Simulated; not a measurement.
ZnGaAsSe (zincblende [110] superlattice) (Pmm2), computed twice by G0W0.

The structure was built from a prototype and need not be the compound's stable phase.

```xyz
4
Lattice="3.9505 0.0000 0.0000 0.0000 5.5491 0.0002 0.0000 0.0001 4.0038" Properties=species:S:1:pos:R:3 pbc="T T T"
Zn    0.0000   -0.0921    1.0008
Se    1.9753    1.3736    1.0011
Ga    1.9753    2.8523    3.0030
As    0.0000    4.1902    3.0029
```

The structure was relaxed with LDA. The runs that relaxed it are not among those shown.

The first (start LDA, 4×4×4 mesh, 170 empty bands, screening to 90 eV, PAW set soft_1 files; 4 threads of Arm Neoverse V1, shared host) gave, on its mesh: starting gap 0.27 eV, G0W0 gap 0.98 eV, RPA ε∞ (mean) 49.72, 2.9 min.

The second gave: starting gap 0.27 eV, G0W0 gap 1.04 eV, RPA ε∞ (mean) 51.06, 43 s.

Q: What was changed in the input? Choose among start, files, mesh, bands and cutoff, frequency model or another key.

Changed: empty bands from 170 to 43 and screening cutoff (eV) from 90.0 to 36. The starting gap stayed, which rules out the functional and points to the GW step. Other changes could give like numbers; this is the one that was made.

Limits: not at the basis limit; mesh may overstate the screening; no spin-orbit coupling; coarse k mesh.

[Paths, hosts, dates, memory and timing lines, banners, echoed tables and standing remarks are left out of the program output.]

[Logs are printed without paths, hosts, clocks, repeated set-up lines and the standing remarks that a program may print on its own settings, such as how far it seeks lower states.]

[Runs of the session that timed out or met a known fault of the program may be left out.]

[Cells called generated may have been cut or substituted from an entry of the Crystallography Open Database or the Materials Project.]

[Hosts, paths, dates, database ids (printed as entryN), source tags and the programs' standing remarks are cut or masked in the printed files.]
